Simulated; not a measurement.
# HfO2 (111) on Pb(111): work function and capacitance, part 3 of 6

Wanted: Δφ, ε and EOT of HfO2 (111) on Pb(111).

Plane-wave DFT, PBE, built-in PAW (the session's first sound run).

So far, work function, upper face (eV): step 2 (the bare metal) 3.86; step 3 (7 atoms, units 1) 3.93.

### Step 6. Response with the atoms held, 7 atoms, units 1

This step: plane-wave DFT, PBE, built-in PAW; a film on a metal in a field, atoms held.

The two fields give this film's response with the atoms held: the electronic part.

Numbers from this step:

| Quantity | Value |
| --- | --- |
| equivalent conductor thickness p/(ε₀AE) | 15.32 Å |
| distance between the outer atoms | 13.37 Å |
| vacuum-equivalent thickness | -0.1696 Å |
| film thickness | 4.820 Å |

Local field over the applied field, running mean. From the potentials at -0.1 and 0.1 V/Å; running mean over 2.799 and then 2.933 Å. Table of local field over applied field by z:

```
z (Å)  local field over applied field
  4.5                           0.973
  5.0                           0.943
  5.5                           0.890
  6.0                           0.810
  6.5                           0.703
  7.0                           0.577
  7.5                           0.439
  8.0                           0.305
  8.5                           0.190
  9.0                           0.104
  9.5                          0.0452
 10.0                          0.0100
 10.5                        -0.00535
 11.0                        -0.00754
 11.5                        -0.00495
 12.0                        -0.00178
 12.5                         0.00158
 13.0                         0.00493
 13.5                         0.00647
 14.0                         0.00584
 14.5                         0.00454
 15.0                         0.00291
 15.5                          6.7e-4
 16.0                         -7.9e-4
 16.5                         0.00207
 17.0                          0.0109
 17.5                          0.0256
 18.0                          0.0465
 18.5                          0.0737
 19.0                           0.102
 19.5                           0.125
 20.0                           0.143
 20.5                           0.161
 21.0                           0.187
 21.5                           0.231
 22.0                           0.299
 22.5                           0.395
 23.0                           0.511
 23.5                           0.635
 24.0                           0.750
 24.5                           0.845
 25.0                           0.915
 25.5                           0.960
```

The induced electron density oscillates, so the rows of the table below give means over windows of 1 Å about each position, cut where the curve ends. Its maxima inside the range that stand out by 2 % of the span (Å: e/Å³ per V/Å): 7.7: 0.00344, 10.0: 6.3e-4, 12.3: 1.9e-5, 13.7: 1.4e-4, 17.6: 3.7e-4, 20.1: 4.5e-4, 21.0: 0.00138, 21.9: -2.4e-4, 22.6: -0.00163. Its minima: 9.1: -2.9e-4, 10.9: -3.0e-4, 12.8: -1.7e-4, 16.4: -2.8e-4, 18.8: -0.00132, 20.5: -3.4e-4, 21.6: -4.4e-4, 22.3: -0.00194, 23.1: -0.00332.

Electrons, planar mean, per unit field. Induced electron density against z; means over each step:

```
z (Å)  induced electron density (e/Å³ per V/Å)
    5                                   1.4e-4
    6                                   6.7e-4
    7                                  0.00234
    8                                  0.00234
    9                                  -1.1e-4
   10                                   3.6e-4
   11                                  -2.1e-4
   12                                  -4.7e-5
   13                                  -7.3e-5
   14                                   7.3e-5
   15                                   5.2e-5
   16                                  -4.6e-5
   17                                   5.7e-5
   18                                  -1.6e-4
   19                                 -0.00104
   20                                   1.1e-4
   21                                   6.0e-4
   22                                  -9.6e-4
   23                                 -0.00270
   24                                 -0.00123
   25                                  -1.8e-4
```

By hand: between -0.1 and 0.1 V/Å the dipole changes by 0.1892 e·Å, a slope of 0.9458 e·Å²/V. A perfect conductor of thickness t has p = ε₀AEt, so t = 180.95 × 0.9458 / 11.174 = 15.32 Å (e/ε₀ = 180.95 V·Å, A in Å²).

From the metal's top layer to the film's top atom it is 4.8 Å, gap included. Seen from far outside, the potential is that of a bare conductor whose surface lies 0.17 Å over the top atom: the vacuum-equivalent thickness, -0.17 Å.

### Step 7. Relaxing in the field, 7 atoms, units 1, field 0.1 V/Å

This step: plane-wave DFT, PBE, built-in PAW.

Now the atoms may follow the field. A weak field makes forces of meV/Å to tens of meV/Å, so the force tolerance is set well below the usual one.

input.yaml

```yaml
crystal:
  lattice:
    - [3.5921024473, -2.9e-09, 0.0]
    - [-1.7960512211, 3.1108519738, 0.0]
    - [0.0, 0.0, 30.0901437662]
  atoms:
    - { symbol: Pb, position: [0.0, 0.0, 0.2991012629] }
    - { symbol: Pb, position: [0.6666666667, 0.3333333333, 0.392129223] }
    - { symbol: Pb, position: [0.3333333333, 0.6666666667, 0.4896013645] }
    - { symbol: Pb, position: [0.0, 0.0, 0.5832971568] }
    - { symbol: O, position: [0.0, 0.0, 0.6897249767] }
    - { symbol: Hf, position: [0.6666666667, 0.3333333333, 0.7165577113] }
    - { symbol: O, position: [0.3333333333, 0.6666666667, 0.7434858844] }
kpoints:
  mp_grid: { grid: [12, 12, 1] }
hamiltonian:
  xc: pbe
scf:
  occupations: { method: fermi_dirac, width: 0.1 }
  convergence: { dr2_threshold: 1.0e-10 }
efield:
  axis: 3
  dipole_correction: true
  ramp_position: 0.97
  ramp_width: 0.06
  amplitude: 0.1
relax:
  f_tol: 0.001
  max_steps: 60
  constraints: [{ sites: [0, 1] }]
output:
  write_potential: true
  write_density: true
  volumetric_format: npy
```

The run is started by

```console
dft run input.yaml --threads 4 --pin off --max-ram 12288MiB --backend cpu --events-out ev --progress --plain --runs-dir out
```

Numbers of over 12 decimals in the logs are rounded to 6 here.

The program printed:

```text
[...]
Crystal: 7 atoms, lattice volume = 336.242 Å³
Basis set: ecut = 420 eV, 6485 PW (Γ), exchange–correlation on 50×50×432 points (8 copies of the dense FFT grid, shifted against one another)
Bands: 57, of which v1, the nominal top of the filled ones, is band 47 counted from 1 (46 counted from 0)
Symmetry: 6 space group operations
[...]
k-points: 19 of 144 (time reversal used)
[...]
SCF iter   1: F=—  HF=-64490.567854 eV  |F-HF|=—  |Δ(HF+E_count)|=         —  Δρ=6.70e-2  dr2=1.88e1  ethr=3.10e-3  p=0.098 e·Å  D=5.29e-2 V/Å  ΔV_dip=-1.59 eV  dr2_dipole=1.78e-1  V_vac-E_F(+/−)=5.40/4.23 eV  ⟨swp⟩=7.7  Hψ=4333  notcnv=0  defer=1
[...]
SCF iter  18: F=-64485.358026 eV  HF=-64485.358026 eV  |F-HF|=2.91e-11  |Δ(HF+E_count)|=  7.28e-11  Δρ=9.21e-8  dr2=2.97e-11  ethr=1.00e-12  p=0.091 e·Å  D=4.91e-2 V/Å  ΔV_dip=-1.48 eV  dr2_dipole=3.16e-12  V_vac-E_F(+/−)=4.52/3.24 eV  ⟨swp⟩=5.9  Hψ=6323  notcnv=0
SCF 1 converged in 18 iterations: F = -64485.358026 eV  dr2 = 2.97e-11
[...]
relax step   1: F+E_penalty+E_count = -64485.35802575 eV  Δ(F+E_penalty+E_count) = +0.000e0 eV  max|allowed force component| = 7.597e-2 eV/Å  Δτ_max = 0.0000 Å  (18 SCF iters, accepted)
[...]
SCF iter  10: F=-64485.358120 eV  HF=-64485.358120 eV  |F-HF|=2.91e-11  |Δ(HF+E_count)|=  3.49e-10  Δρ=7.75e-8  dr2=3.24e-11  ethr=1.00e-12  p=0.097 e·Å  D=5.22e-2 V/Å  ΔV_dip=-1.57 eV  dr2_dipole=2.70e-13  V_vac-E_F(+/−)=4.43/3.24 eV  ⟨swp⟩=7.6  Hψ=5522  notcnv=0
SCF 2 converged in 10 iterations: F = -64485.358120 eV  dr2 = 3.24e-11
relax step   2: F+E_penalty+E_count = -64485.35812001 eV  Δ(F+E_penalty+E_count) = -9.426e-5 eV  max|allowed force component| = 5.063e-2 eV/Å  Δτ_max = 0.0054 Å  (10 SCF iters, accepted)
SCF iter   1: F=—  HF=-64485.358051 eV  |F-HF|=—  |Δ(HF+E_count)|=         —  Δρ=9.02e-5  dr2=1.18e-4  ethr=1.68e-6  p=0.097 e·Å  D=5.22e-2 V/Å  ΔV_dip=-1.57 eV  dr2_dipole=5.79e-5  V_vac-E_F(+/−)=4.43/3.24 eV  ⟨swp⟩=3.2  Hψ=2053  notcnv=0  defer=6
[...]
SCF iter   9: F=-64485.358197 eV  HF=-64485.358197 eV  |F-HF|=7.28e-11  |Δ(HF+E_count)|=  2.18e-10  Δρ=9.60e-8  dr2=5.31e-11  ethr=1.00e-12  p=0.095 e·Å  D=5.09e-2 V/Å  ΔV_dip=-1.53 eV  dr2_dipole=2.12e-12  V_vac-E_F(+/−)=4.47/3.24 eV  ⟨swp⟩=7.8  Hψ=5904  notcnv=0
SCF 3 converged in 9 iterations: F = -64485.358197 eV  dr2 = 5.31e-11
relax step   3: F+E_penalty+E_count = -64485.35819695 eV  Δ(F+E_penalty+E_count) = -7.694e-5 eV  max|allowed force component| = 4.610e-4 eV/Å  Δτ_max = 0.0026 Å  (9 SCF iters, accepted)
[...]
SCF converged after 9 iterations
Free energy (F): -64485.358197 eV
[...]
Internal energy: -64485.283476 eV  (E = F + TS)
E sigma→0 (E₀):  -64485.320837 eV
Entropy (-TS):   -0.074721 eV (-10.674 meV/atom)
Fermi energy:    3.662048 eV
Dipole field:    D = 0.050944 V/Å  (p = 0.094664 e·Å, saw-weighted, corrected)
Work function:   not extracted (applied field tilts the vacuum); planar V_es + V_field profile in the machine report
[...]
--- Forces (eV/Å), atoms counted from 1 ---
  atom   1  Pb     0.00000000    -0.00000000     0.05247034
  atom   2  Pb    -0.00000000     0.00000000    -0.05245815
  atom   3  Pb     0.00000000    -0.00000000    -0.00010469
  atom   4  Pb    -0.00000000     0.00000000     0.00046097
  atom   5  O     -0.00000000     0.00000000     0.00007937
  atom   6  Hf     0.00000000    -0.00000000    -0.00021222
  atom   7  O      0.00000000    -0.00000000    -0.00023358
  max |Σ_I F_I| component: 2.04e-6 eV/Å
--- Band table (eV; the first three rows and the last of 19) ---
  k-point 0: bands = [... 43 lower, 0.7174, 2.5238, 4.3541, 4.9722, 4.9722, 5.3183, 6.8513, 7.3047, ... 6 higher]
  k-point 1: bands = [... 43 lower, 0.8324, 2.6257, 4.4704, 5.0552, 5.0754, 5.3688, 6.9068, 7.3423, ... 6 higher]
  k-point 2: bands = [... 43 lower, 1.1549, 2.8834, 4.6044, 5.1389, 5.3309, 5.3502, 5.8668, 6.2039, ... 6 higher]
  k-point 18: bands = [... 43 lower, 1.4968, 1.4975, 1.6830, 2.3367, 2.3476, 2.8647, 3.4292, 3.5198, ... 6 higher]
--- Relaxed structure (3 steps of the walk, 3 accepted, 0 SCFs on fresh bases) ---
  F+E_penalty+E_count = -64485.35819695 eV   max|allowed force component| = 4.610e-4 eV/Å
  atoms:
    - { symbol: Pb, position: [0.0, 0.0, 0.299101] }
    - { symbol: Pb, position: [0.666667, 0.333333, 0.392129223] }
    - { symbol: Pb, position: [0.333333, 0.666667, 0.489615] }
    - { symbol: Pb, position: [0, 0, 0.583324] }
    - { symbol: O, position: [0, 0, 0.689676] }
    - { symbol: Hf, position: [0.666667, 0.333333, 0.716652] }
    - { symbol: O, position: [0.333333, 0.666667, 0.743427] }
```

Run time: 37 s. Hardware: 4 threads of Arm Neoverse V1, shared host; peak memory 0.86 GiB; 2.4 min of CPU time.

Hardly anything moved in the relaxation; the energy changed by under 0.2 meV an atom.

This step gave:

- energy at zero smearing: -64485.3208 eV
- dipole along the normal: 0.09466 e·Å

The relaxation took 3 steps and lowered the energy by 1.7e-4 eV; the largest force on the free atoms ends at 4.6e-4 eV/Å.

The dipole is 0.0947 e·Å.

### Step 8. Relaxing in the field, 7 atoms, units 1, field -0.1 V/Å

The opposite sign, again from the field-free geometry; the difference of the two cancels what relaxes without a field.

input.yaml, as its differences from that of step 7:

```diff
@@ -25,3 +25,3 @@
   ramp_width: 0.06
-  amplitude: 0.1
+  amplitude: -0.1
 relax:
```

The program printed:

```text
[...]
Crystal: 7 atoms, lattice volume = 336.242 Å³
Basis set: ecut = 420 eV, 6485 PW (Γ), exchange–correlation on 50×50×432 points (8 copies of the dense FFT grid, shifted against one another)
Bands: 57, of which v1, the nominal top of the filled ones, is band 47 counted from 1 (46 counted from 0)
Symmetry: 6 space group operations
[...]
k-points: 19 of 144 (time reversal used)
[...]
SCF iter   1: F=—  HF=-64490.553216 eV  |F-HF|=—  |Δ(HF+E_count)|=         —  Δρ=6.69e-2  dr2=1.88e1  ethr=3.10e-3  p=-0.098 e·Å  D=-5.29e-2 V/Å  ΔV_dip=1.59 eV  dr2_dipole=1.49e-1  V_vac-E_F(+/−)=4.30/5.48 eV  ⟨swp⟩=7.6  Hψ=4317  notcnv=0  defer=1
[...]
SCF iter  18: F=-64485.358694 eV  HF=-64485.358694 eV  |F-HF|=9.46e-11  |Δ(HF+E_count)|=  4.37e-11  Δρ=7.01e-8  dr2=1.81e-11  ethr=1.00e-12  p=-0.098 e·Å  D=-5.27e-2 V/Å  ΔV_dip=1.59 eV  dr2_dipole=2.47e-12  V_vac-E_F(+/−)=3.27/4.45 eV  ⟨swp⟩=5.8  Hψ=5984  notcnv=0
SCF 1 converged in 18 iterations: F = -64485.358694 eV  dr2 = 1.81e-11
[...]
relax step   1: F+E_penalty+E_count = -64485.35869403 eV  Δ(F+E_penalty+E_count) = +0.000e0 eV  max|allowed force component| = 7.391e-2 eV/Å  Δτ_max = 0.0000 Å  (18 SCF iters, accepted)
[...]
SCF iter  10: F=-64485.358790 eV  HF=-64485.358790 eV  |F-HF|=7.28e-12  |Δ(HF+E_count)|=  4.22e-10  Δρ=7.35e-8  dr2=2.77e-11  ethr=1.00e-12  p=-0.103 e·Å  D=-5.56e-2 V/Å  ΔV_dip=1.67 eV  dr2_dipole=5.26e-16  V_vac-E_F(+/−)=3.35/4.45 eV  ⟨swp⟩=7.5  Hψ=5374  notcnv=0
SCF 2 converged in 10 iterations: F = -64485.358790 eV  dr2 = 2.77e-11
relax step   2: F+E_penalty+E_count = -64485.35879038 eV  Δ(F+E_penalty+E_count) = -9.635e-5 eV  max|allowed force component| = 4.779e-2 eV/Å  Δτ_max = 0.0044 Å  (10 SCF iters, accepted)
SCF iter   1: F=—  HF=-64485.358707 eV  |F-HF|=—  |Δ(HF+E_count)|=         —  Δρ=9.60e-5  dr2=1.06e-4  ethr=2.21e-6  p=-0.103 e·Å  D=-5.56e-2 V/Å  ΔV_dip=1.67 eV  dr2_dipole=5.48e-5  V_vac-E_F(+/−)=3.35/4.45 eV  ⟨swp⟩=3.3  Hψ=2010  notcnv=0  defer=8
[...]
SCF iter   9: F=-64485.358860 eV  HF=-64485.358860 eV  |F-HF|=1.16e-10  |Δ(HF+E_count)|=  3.06e-10  Δρ=8.60e-8  dr2=3.92e-11  ethr=1.00e-12  p=-0.101 e·Å  D=-5.45e-2 V/Å  ΔV_dip=1.64 eV  dr2_dipole=4.93e-13  V_vac-E_F(+/−)=3.32/4.45 eV  ⟨swp⟩=7.7  Hψ=5913  notcnv=0
SCF 3 converged in 9 iterations: F = -64485.358860 eV  dr2 = 3.92e-11
relax step   3: F+E_penalty+E_count = -64485.35885988 eV  Δ(F+E_penalty+E_count) = -6.950e-5 eV  max|allowed force component| = 6.354e-4 eV/Å  Δτ_max = 0.0029 Å  (9 SCF iters, accepted)
[...]
relax step   4: F+E_penalty+E_count = -64485.35886057 eV  Δ(F+E_penalty+E_count) = -6.927e-7 eV  max|allowed force component| = 4.600e-4 eV/Å  Δτ_max = 0.0010 Å  (8 SCF iters, accepted)
SCF iter   1: F=—  HF=-64485.358710 eV  |F-HF|=—  |Δ(HF+E_count)|=         —  Δρ=1.73e-4  dr2=9.44e-5  ethr=1.00e-6  p=-0.101 e·Å  D=-5.45e-2 V/Å  ΔV_dip=1.64 eV  dr2_dipole=1.44e-8  V_vac-E_F(+/−)=3.32/4.45 eV  ⟨swp⟩=2.8  Hψ=2311  notcnv=0  defer=8
[...]
SCF iter   9: F=-64485.358862 eV  HF=-64485.358862 eV  |F-HF|=4.37e-11  |Δ(HF+E_count)|=  3.20e-10  Δρ=7.81e-8  dr2=3.37e-11  ethr=1.00e-12  p=-0.101 e·Å  D=-5.45e-2 V/Å  ΔV_dip=1.64 eV  dr2_dipole=5.30e-13  V_vac-E_F(+/−)=3.32/4.45 eV  ⟨swp⟩=7.7  Hψ=5738  notcnv=0
SCF 5 converged in 9 iterations: F = -64485.358862 eV  dr2 = 3.37e-11
relax step   5: F+E_penalty+E_count = -64485.35886165 eV  Δ(F+E_penalty+E_count) = -1.083e-6 eV  max|allowed force component| = 6.635e-5 eV/Å  Δτ_max = 0.0036 Å  (9 SCF iters, accepted)
[...]
SCF converged after 9 iterations
Free energy (F): -64485.358862 eV
[...]
Internal energy: -64485.283713 eV  (E = F + TS)
E sigma→0 (E₀):  -64485.321287 eV
Entropy (-TS):   -0.075149 eV (-10.736 meV/atom)
Fermi energy:    3.656208 eV
Dipole field:    D = -0.054498 V/Å  (p = -0.101267 e·Å, saw-weighted, corrected)
Work function:   not extracted (applied field tilts the vacuum); planar V_es + V_field profile in the machine report
[...]
--- Forces (eV/Å), atoms counted from 1 ---
  atom   1  Pb     0.00000000    -0.00000000     0.04974375
  atom   2  Pb    -0.00000000     0.00000000    -0.04988048
  atom   3  Pb     0.00000000    -0.00000000     0.00005188
  atom   4  Pb    -0.00000000     0.00000000     0.00006050
  atom   5  O     -0.00000000     0.00000000     0.00005929
  atom   6  Hf     0.00000000    -0.00000000    -0.00006635
  atom   7  O      0.00000000    -0.00000000     0.00003066
  max |Σ_I F_I| component: 7.60e-7 eV/Å
--- Band table (eV; the first three rows and the last of 19) ---
  k-point 0: bands = [... 43 lower, 0.7072, 2.5216, 4.3021, 4.9163, 4.9163, 5.3267, 6.8425, 7.2828, ... 6 higher]
  k-point 1: bands = [... 43 lower, 0.8229, 2.6238, 4.4205, 5.0014, 5.0195, 5.3704, 6.8932, 7.3043, ... 6 higher]
  k-point 2: bands = [... 43 lower, 1.1480, 2.8819, 4.5653, 5.1089, 5.2750, 5.3036, 5.8654, 6.2128, ... 6 higher]
  k-point 18: bands = [... 43 lower, 1.4900, 1.4922, 1.6779, 2.3315, 2.3413, 2.8592, 3.4184, 3.5180, ... 6 higher]
--- Relaxed structure (5 steps of the walk, 5 accepted, 0 SCFs on fresh bases) ---
  F+E_penalty+E_count = -64485.35886165 eV   max|allowed force component| = 6.635e-5 eV/Å
  atoms:
    - { symbol: Pb, position: [0.0, 0.0, 0.299101] }
    - { symbol: Pb, position: [0.666667, 0.333333, 0.392129223] }
    - { symbol: Pb, position: [0.333333, 0.666667, 0.489624] }
    - { symbol: Pb, position: [0, 0, 0.583294] }
    - { symbol: O, position: [2.369103057031307e-19, 0, 0.689967] }
    - { symbol: Hf, position: [0.666667, 0.333333, 0.716660] }
    - { symbol: O, position: [0.333333, 0.666667, 0.743741] }
```

Elapsed: 53 s, on 4 threads; peak memory 0.86 GiB; 3.5 min of CPU time.

Step by step:

```
step  energy less that of the first step (eV)  largest force component (eV/Å)
   1                                   0.0000                          0.0739
   2                                  -0.0001                          0.0478
   3                                  -0.0002                          0.0006
   4                                  -0.0002                          0.0005
   5                                  -0.0002                          0.0001
```

The run keeps the 6 symmetry operations that it works with, so distortions that break them were not tested.

This step gave:

* energy at zero smearing: -64485.3213 eV
* dipole along the normal: -0.1013 e·Å

The relaxation took 5 steps and lowered the energy by 1.7e-4 eV; the largest force on the free atoms ends at 6.6e-5 eV/Å.

The dipole is -0.101 e·Å.

### Step 9. Response with the atoms relaxed, 7 atoms, units 1

This step: plane-wave DFT, PBE, built-in PAW; a film on a metal in a field, atoms relaxed.

The two relaxed runs give the static response.

Numbers from this step:

```
equivalent conductor thickness p/(ε₀AE) : 15.86 Å
distance between the outer atoms        : 13.38 Å
vacuum-equivalent thickness             : -0.7080 Å
film thickness                          : 4.828 Å
```

Local field over the applied field, running mean. From the potentials at -0.1 and 0.1 V/Å; running mean over 2.799 and then 2.933 Å. The local field over applied field by z:

z (Å), local field over applied field and a bar from the least value:
```
      4.5      0.973 ##############################
      5.0      0.943 #############################
      5.5      0.890 ###########################
      6.0      0.810 #########################
      6.5      0.703 ######################
      7.0      0.576 ##################
      7.5      0.439 ##############
      8.0      0.305 ##########
      8.5      0.190 ######
      9.0      0.104 ###
      9.5      0.045 ##
     10.0      0.010 #
     10.5     -0.005 
     11.0     -0.008 
     11.5     -0.006 
     12.0     -0.003 
     12.5      0.001 
     13.0      0.005 
     13.5      0.008 #
     14.0      0.013 #
     14.5      0.016 #
     15.0      0.013 #
     15.5      0.005 
     16.0     -0.002 
     16.5     -0.003 
     17.0     -0.003 
     17.5     -0.010 
     18.0     -0.002 
     18.5      0.047 ##
     19.0      0.061 ##
     19.5      0.050 ##
     20.0      0.072 ###
     20.5      0.121 ####
     21.0      0.128 ####
     21.5      0.116 ####
     22.0      0.210 #######
     22.5      0.329 ##########
     23.0      0.410 #############
     23.5      0.520 ################
     24.0      0.667 #####################
     24.5      0.799 #########################
     25.0      0.864 ###########################
     25.5      0.923 ############################
```

From the metal's top layer to the film's top atom it is 4.8 Å, gap included. Seen from far outside, the potential is that of a bare conductor whose surface lies 0.71 Å over the top atom: the vacuum-equivalent thickness, -0.71 Å.

[end of part 3 of 6]

[Logs are printed without paths, hosts, clocks, repeated set-up lines and the standing remarks that a program may print on its own settings, such as how far it seeks lower states.]

[Hosts, paths, dates, database ids (printed as entryN), source tags and the programs' standing remarks are cut or masked in the printed files.]

[Maps of the electrostatic potential energy from the program leave out the sawtooth potential of an applied field or a dipole correction, so their vacuum need not be flat; planar profiles and work functions include it.]
